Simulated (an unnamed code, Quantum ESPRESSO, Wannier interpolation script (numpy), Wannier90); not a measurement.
# free-standing triangular Re monolayer, spacing 3.288 A: Hall conductivities by two programs, part 2 of 2

The same cell of free-standing triangular Re monolayer, spacing 3.288 A goes through two programs. Which numbers are robust?

unnamed code, and Quantum ESPRESSO with Wannier90; PBE, plane waves, spinors with spin–orbit coupling; Wannier interpolation.

So far, Hall conductivity along the spin axis (e²/h): step 4 (Berry-phase sums) -1.80.

## Step 6: Non-self-consistent run

Level of this step: PBE plane-wave DFT on spinors with spin-orbit coupling, PseudoDojo norm-conserving fully relativistic potentials (Quantum ESPRESSO).

This interface needs every point of a uniform mesh, without symmetry, and many empty states for the outer window.

The input, nscf.in:

```
&control
  calculation = 'nscf', prefix = 'w', outdir = './tmp', pseudo_dir = './pseudo', verbosity = 'low'
/
&system
  ibrav = 0, nat = 1, ntyp = 1
  ecutwfc = 61
  occupations = 'smearing', smearing = 'fd', degauss = 0.003675
  nbnd = 89
  noncolin = .true., lspinorb = .true.
  starting_magnetization(1) = 0.100, angle1(1) = 0.0000, angle2(1) = 0.0000
  nosym = .true., noinv = .true.
/
&electrons
  conv_thr = 1e-09, mixing_beta = 0.4, mixing_mode = 'plain', electron_maxstep = 100, diago_full_acc = .true.
/
CELL_PARAMETERS angstrom
 3.28800000 0.00000000 0.00000000
 -1.64400000 2.84749200 0.00000000
 0.00000000 0.00000000 14.00000000
ATOMIC_SPECIES
 Re 1.0 Re.upf
ATOMIC_POSITIONS crystal
 Re 0.00000000 0.00000000 0.50000000
K_POINTS crystal
25
 0.0000000000 0.0000000000 0.0000000000 0.04000000
 0.0000000000 0.2000000000 0.0000000000 0.04000000
 0.0000000000 0.4000000000 0.0000000000 0.04000000
 ... (the rest of the uniform mesh)
```

Started as:

```bash
> OMP_NUM_THREADS=1 mpirun -n 2 pw.x -nk 2 -in nscf.in > nscf.out
```

The log of the run:

```text
[excerpt: banner, timings and solver notes left out]
[banner, memory and clock lines left out]
     bravais-lattice index     =            0
     lattice parameter (alat)  =       6.2134  a.u.
     unit-cell volume          =     884.5430 (a.u.)^3
     number of atoms/cell      =            1
     number of atomic types    =            1
     number of electrons       =        15.00
     number of Kohn-Sham states=           89
     kinetic-energy cutoff     =      61.0000  Ry
     charge density cutoff     =     244.0000  Ry
[...]
17.0063  17.0520  17.3154  17.4647  17.4819  17.6177  17.7003  18.0200
    18.1671  18.2858  19.1956  19.8064  20.0792  20.4690  20.9216  21.2070
    21.5656  21.6785  22.0096  22.0478  22.3799  22.4522  22.9824  23.0485
    23.0896  23.2194  23.4173  23.4483  23.4815  23.6875  23.9238  24.1995
    24.3738
     the Fermi energy is    -1.3199 ev
     (compare with:    -1.3499 eV, computed in scf)
     XML data file, pseudopotentials, collected wavefunctions
```

## Step 7: The interface to Wannier90

Overlaps between neighbouring points give spreads and the position operator; the spin matrices serve the spin current.

The input, pw2wan.in:

```
&inputpp
  outdir = './tmp', prefix = 'w', seedname = 'w'
  write_mmn = .true., write_amn = .true., write_spn = .true., spn_formatted = .true.
/
```

Started as:

```bash
> OMP_NUM_THREADS=1 mpirun -n 2 pw2wannier90.x -in pw2wan.in > pw2wannier90.out
```

The log of the run:

```text
[excerpt: banner, timings and solver notes left out]
[banner, memory and clock lines left out]
     Reading nscf_save data
     ./tmp/w.save/
     IMPORTANT: XC functional enforced from input :
     Exchange-correlation= PBE
                           (   1   4   3   4   0   0   0)
     Any further DFT definition will be discarded
     Please, verify this is what you really want
     Reading collected, re-writing distributed wavefunctions
      Spin CASE ( non-collinear )
  Wannier mode is: standalone
  -----------------
  *** Reading nnkp
  -----------------
[...]
0.000000    0.000000    2.128954  1  1  1    1.000000
[... cut ...]
  *** Compute  A projections
  Number of local k points =       25
  AMN calculated
  ---------------
  *** Compute  M
  ---------------
  Number of local k points =       25
  MMN calculated
  ------------------
  *** Compute  Spin
  ------------------
  Number of local k points =       25
  SPIN calculated
  *** Orbital terms are not computed
  *** SHC terms are not computed
  ----------------
  *** Write bands
  ----------------
  *** Plot info is not printed
  *** Parity info is not printed
  ------------
  *** Stop pp
  ------------
     Internal routines:
     Internal routines:
```

## Step 8: Wannier90

The subspace is chosen for smoothness across the zone with the frozen states kept; with no localisation steps the functions are the projections of the trial orbitals on that subspace.

The input, w.win:

```
num_wann = 18
num_bands = 81
exclude_bands = 1-8
dis_win_max = 23.09
dis_froz_max = 1.65
dis_num_iter = 40
dis_conv_tol = 1e-7
dis_mix_ratio = 0.8
num_iter = 0
conv_tol = 1e-6
conv_window = 4
num_print_cycles = 50
guiding_centres = true
spinors = true
spn_formatted = true
write_u_matrices = true
begin projections
f=0.000000,0.000000,0.500000:s;p;d
end projections
begin unit_cell_cart
ang
 3.28800000 0.00000000 0.00000000
 -1.64400000 2.84749200 0.00000000
 0.00000000 0.00000000 14.00000000
end unit_cell_cart
begin atoms_frac
Re 0.00000000 0.00000000 0.50000000
end atoms_frac
mp_grid = 5 5 1
begin kpoints
 0.0000000000 0.0000000000 0.0000000000
 0.0000000000 0.2000000000 0.0000000000
 0.0000000000 0.4000000000 0.0000000000
 ... (the rest of the uniform mesh)
end kpoints
```

Started as:

```bash
> OMP_NUM_THREADS=1 mpirun -n 2 wannier90.x w > wannier90.out
```

The log of the run:

```text
[excerpt: banners, tables of k-points and intermediate centres left out]
                                    SYSTEM
                                    ------
                              Lattice Vectors (Ang)
                    a_1     3.288000   0.000000   0.000000
                    a_2    -1.644000   2.847492   0.000000
                    a_3     0.000000   0.000000  14.000000
                   Unit Cell Volume:     131.07575  (Ang^3)
                        Reciprocal-Space Vectors (Ang^-1)
                    b_1     1.910944   1.103284  -0.000000
[...]
 All done: wannier90 exiting
```

Wannier90's subspace iteration was stopped at its cap, which is common practice; the check of the interpolation is the first test of the model.

Read from the output:

```
gauge-invariant spread : 20.57 Å²
diagonal spread        : 6.37e-4 Å²
off-diagonal spread    : 13.65 Å²
total spread           : 34.22 Å²
```

Interpolated by postw90 (geninterp) along a path through the zone, the model misses the run's bands near the Fermi energy by 23 meV r.m.s. (173 meV at most).

## Step 9: Berry-phase sums

The same sums are made on Wannier90's model.

A script takes Wannier90's subspace and gauge as they are, with no iterations of its own, and reads the exact spin matrices. Pairs of states closer than 0.02 eV are damped in the spin and orbital sums (the key broadening serves the optics alone). Meshes are rounded to multiples of the Wannier mesh, and the results are averaged over the point group, which imposes its zeros and equalities. The cell holds 14.0 Å along the normal, vacuum included. Logs give S/cm of that cell; tables and results give the sheet's conductance, and components with a current or field along the normal have no meaning. The axis is that of the majority spin, which the programs print as a positive magnetization.

The input, berry.in:

```
seed = w
model = wannier90
reduce_mesh = true
fermi_energy = -1.34994
temperature = 200
threads = 2
electrons = 7
moments = 0.000 0.000 2.152
meshes = 55 55 1  125 125 1  185 185 1
outer_window = -6.54 23.09
frozen_window = -6.54 1.65
broadening = 0.05
plane = -0.5 -0.5 -0.0  1 0 0  0 1 0
plane_points = 61
node_window = 0.2
node_mesh = 14
```

Started as:

```bash
> python berry.py berry.in
```

The log of the run:

```text
Wannier interpolation of Berry-phase quantities

 bands 81, functions 18, k-points 25 (5 5 1), neighbours 8
 states in the outer window: 70 to 79; frozen: 10 to 14
 subspace: Omega_I = 20.5707 A^2 [...]; least singular value of the projections 1.41e-01; [...]; share on the trial orbitals 0.9823
 total spread 34.2193 A^2
   n      centre (A)                     spread (A^2)
   1    0.0000    0.0000    7.0000     2.3222
   2    0.0000    0.0000    7.0000     2.4055
   3    0.0000    0.0000    7.0000     3.3542
   4    0.0000    0.0000    7.0000     2.9158
   5    0.0000    0.0000    7.0000     2.8163
   6    0.0000    0.0000    7.0000     2.9257
[...]
sums are averaged over 24 operations of the point group (12 with time reversal)
 Fermi level of the model for 7 electrons at 200 K: -1.3607 eV (-11 meV from the typed one)
 model ready after 1 s

 anomalous Hall conductivity at the Fermi level (S/cm)
   mesh            T = 0: yz          zx          xy    |  T: yz          zx          xy       seconds   points summed
   55   55    1          0.0         0.0      -476.7  |         0.0         0.0      -491.7       0.8      3025
  125  125    1          0.0         0.0      -453.5  |         0.0         0.0      -489.5       0.5      1625
  185  185    1          0.0         0.0      -463.1  |         0.0         0.0      -490.4       0.9      3325
 mesh 55 55 1: spin Hall z:xy x:yz y:zx     138.3      23.3      94.8; orbital     719.3    -319.1     103.6; Nernst   0.000   0.000  -1.060
 mesh 125 125 1: spin Hall z:xy x:yz y:zx     137.4      23.1      94.4; orbital     719.6    -319.9     102.8; Nernst   0.000   0.000  -1.031
 mesh 185 185 1: spin Hall z:xy x:yz y:zx     138.1      23.0      94.6; orbital     719.3    -319.7     102.8; Nernst   0.000   0.000  -1.027
 largest part removed by the averaging on the shifted mesh 55 55 1 (noise of model and mesh): ahc 0, shc 1, ohc 1

 at the Fermi level, T = 200 K: states below 7.000, density of states 4.139 /eV a cell
 anomalous Nernst conductivity yz zx xy (A/(m K)):     0.000     0.000    -1.027
 plasma energies xx yy zz (eV):    3.275    3.275    0.000
 spin moment of the model (muB):    0.000    0.000    2.649
 orbital moment about the atoms (muB):   0.0000   0.0000   0.1571
 spin Hall conductivity ((hbar/e) S/cm); rows current, columns field
   x         0.0        0.0        0.0
             0.0        0.0       23.0
             0.0      -94.6        0.0
   y         0.0        0.0      -23.0
             0.0        0.0        0.0
            94.6        0.0        0.0
   z         0.0      138.1        0.0
          -138.1        0.0        0.0
             0.0        0.0        0.0
 orbital (atom-centred) Hall conductivity ((hbar/e) S/cm); rows current, columns field
   x         0.0        0.0        0.0
             0.0        0.0     -319.7
             0.0     -102.8        0.0
   y         0.0        0.0      319.7
             0.0        0.0        0.0
           102.8        0.0        0.0
   z         0.0      719.3        0.0
          -719.3        0.0        0.0
             0.0        0.0        0.0
[...]
curvature map on 61 x 61 points: largest |Omega| x y z (A^2)        0.0        0.0       36.6

 touching points of neighbouring bands within 0.2 eV: 18 found (0 s; the search isn't exhaustive)
    k (fractional)              lower band  E-EF (eV)  Chern number
  -0.0437   0.2243   0.0000        7      -0.039 line or unresolved
   0.2249  -0.0465   0.0000        7      -0.040 line or unresolved
   0.1222   0.1076   0.0000        7      -0.052 line or unresolved
   0.1073   0.1226   0.0000        7      -0.052 line or unresolved
   0.4668   0.2028   0.0000        7      -0.030 line or unresolved
   0.2029   0.4665   0.0000        7      -0.029 line or unresolved
  -0.3592   0.0201   0.0000        7      -0.019 line or unresolved
   0.0201  -0.3593   0.0000        7      -0.019 line or unresolved
  -0.3975  -0.3686   0.0000        7       0.062 line or unresolved
  -0.3686  -0.3976   0.0000        7       0.062 line or unresolved
   0.0083  -0.2131   0.0000        7      -0.033 line or unresolved
  -0.2131   0.0083   0.0000        7      -0.033 line or unresolved
  -0.3338   0.3675   0.0000        7      -0.024 line or unresolved
   0.3675  -0.3338   0.0000        7      -0.024 line or unresolved
  -0.2036  -0.3309   0.0000        7      -0.028 line or unresolved
  -0.3309  -0.2036   0.0000        7      -0.028 line or unresolved
   0.4413  -0.1248   0.0000        7      -0.081 line or unresolved
  -0.1264   0.4429   0.0000        7      -0.081 line or unresolved

 done after 4 s
```

It took 4.1 s on 2 threads; peak memory 0.16 GiB.

The model follows the run's bands within 1.5 eV of the Fermi energy to 23 meV r.m.s. and 173 meV at worst, inside the 50 and 400 meV that were set as limits.

On the meshes from coarse to fine the Hall conductance at 200 K reads -1.777, -1.769 and -1.772 e²/h. The last step changes it by under 1 %, so at the Fermi energy the sum has settled for this model.

On the meshes from coarse to fine the spin Hall component z:xy at 200 K reads 0.500, 0.497 and 0.499 (hbar/e) e²/h. The last step changes it by under 1 %, so at the Fermi energy the sum has settled for this model.

## Step 10: Side by side

Potentials: norm-conserving in the unnamed code, norm-conserving in Quantum ESPRESSO (the same PseudoDojo files). Cutoffs 780 and 829.9 eV, self-consistent meshes 7×7×1 and 7×7×1, smearing 0.05 and 0.05 eV.

```
                                              quantity  unnamed  Quantum ESPRESSO
                          Hall conductivity, xy (e²/h)   -1.799            -1.772
                spin Hall conductivity ((hbar/e) e²/h)    0.469             0.499
miss along the path near the Fermi energy, r.m.s. (eV)  0.02869            0.0229
```

The runs together. The anomalous Hall conductivity by shift of the Fermi energy, zero at the neutral filling:

```
shift of the Fermi energy (eV)  unnamed (e²/h)  Quantum ESPRESSO (e²/h)
                         -1.50           1.78                     2.66
                         -1.40           2.06                     1.54
                         -1.35          0.773                    0.677
                         -1.25         -0.102                    -0.13
                         -1.20         -0.348                   -0.405
                         -1.10          -1.03                    -1.13
                         -1.00          -1.16                    -1.13
                         -0.95         -0.674                   -0.729
                         -0.85          0.386                    0.216
                         -0.75           2.25                     1.84
                         -0.70           2.85                     2.80
                         -0.60           2.48                     2.49
                         -0.55           2.10                     2.00
                         -0.45           1.93                     2.11
                         -0.35          0.013                    0.285
                         -0.30          -1.08                   -0.851
                         -0.20          -2.31                    -2.26
                         -0.10          -2.70                    -2.73
                         -0.05          -2.21                    -2.32
                          0.00          -1.80                    -1.77
                          0.05          -1.71                    -1.56
                          0.10          -1.59                    -1.60
                          0.20          -2.88                    -2.99
                          0.30          -4.18                    -4.28
                          0.35          -4.16                    -4.25
                          0.45          -2.72                    -2.85
                          0.55          -1.82                    -1.80
                          0.60          -1.57                    -1.50
                          0.70          -1.64                    -1.46
                          0.75          -1.78                    -1.75
                          0.85          -1.86                    -1.55
                          0.95          -1.43                    -1.21
                          1.00          -1.34                    -1.17
                          1.10          -1.38                    -1.24
                          1.20          -1.76                    -1.63
                          1.25          -2.21                    -2.15
                          1.35          -4.19                    -4.15
                          1.40          -4.50                    -3.56
                          1.50          -4.26                    -3.68
```

## Step 11: A check by hand

The log gives -490.4 S/cm for a cell 14.00 Å high. A sheet's conductance is that value times the height: -490.4 S/cm × 14.00×10⁻⁸ cm = -6.866×10⁻⁵ S. One quantum is e²/h = 3.874×10⁻⁵ S, so the sheet carries -1.772 e²/h, whatever the vacuum.

## Step 12: Results

```
Hall conductivity, xy, unnamed           : -1.799 e²/h
Hall conductivity, xy, Quantum ESPRESSO  : -1.772 e²/h
spin Hall conductivity, unnamed          : 0.469 (hbar/e) e²/h
spin Hall conductivity, Quantum ESPRESSO : 0.499 (hbar/e) e²/h
```

What this shows: The Hall conductivities, -1.80 and -1.77, differ by 1.5 % of the larger, which lies inside the last mesh step of the sums (0.058), so no difference between the programs is shown. The spin Hall conductivities, 0.469 and 0.499, differ by 6.0 % of the larger. In doubt for the unnamed code: the spin Hall value (on the coarsest mesh the averaging over the point group removed a part that isn't small against it). A shift of the Fermi energy by ±0.1 eV moves the largest component of the unnamed-code model between -2.70 and -1.59 e²/h, so doping, disorder or another functional can change it much. Leaving out the off-diagonal position elements (the tight-binding limit) moves the Hall vector by 1.7 %. Over the scan the two curves (xy) lie furthest apart at a shift of 1.40 eV (-4.50 against -3.56), which is 21 % of the larger curve's peak. Both models are summed by one script on like meshes, so this tests the states and the Wannier functions, not the sum. The spin operators differ too: projected for the unnamed code, exact for Quantum ESPRESSO. From the self-consistent run with spin–orbit coupling to the sums, without any relaxation, topology or separate path step: 8.6 core-minutes on shared hosts (the first). The self-consistent runs give net moments of 2.50 and 2.51 μB a cell. In the results only the spin Hall component with the spin along the moments is given; where spin–orbit splittings are small, it also hangs on the damping of close pairs (0.02 eV here). Only the intrinsic part is computed; wherever there are carriers, scattering adds side-jump and skew parts of either sign. The typed magnetic state was kept; it was not shown to be the lowest, and a real sample may order otherwise. The atoms were not relaxed.

[Logs and program files are shortened in this print: banners, set-up blocks, solver, clock and traceback lines can be left out without a mark of their own.]

[Logs are printed without paths, hosts, clocks, repeated set-up lines and the standing remarks that a program may print on its own settings, such as how far it seeks lower states.]

[Hosts, paths, dates, database ids (printed as entryN), source tags and the programs' standing remarks are cut or masked in the printed files.]

[Where a cell is said to come from a database of computed structures, the database is the Materials Project.]

[Lattice constants of own cells that a recipe calls measured were typed without a cited source.]

[This study's Quantum ESPRESSO runs used version 7.5.]
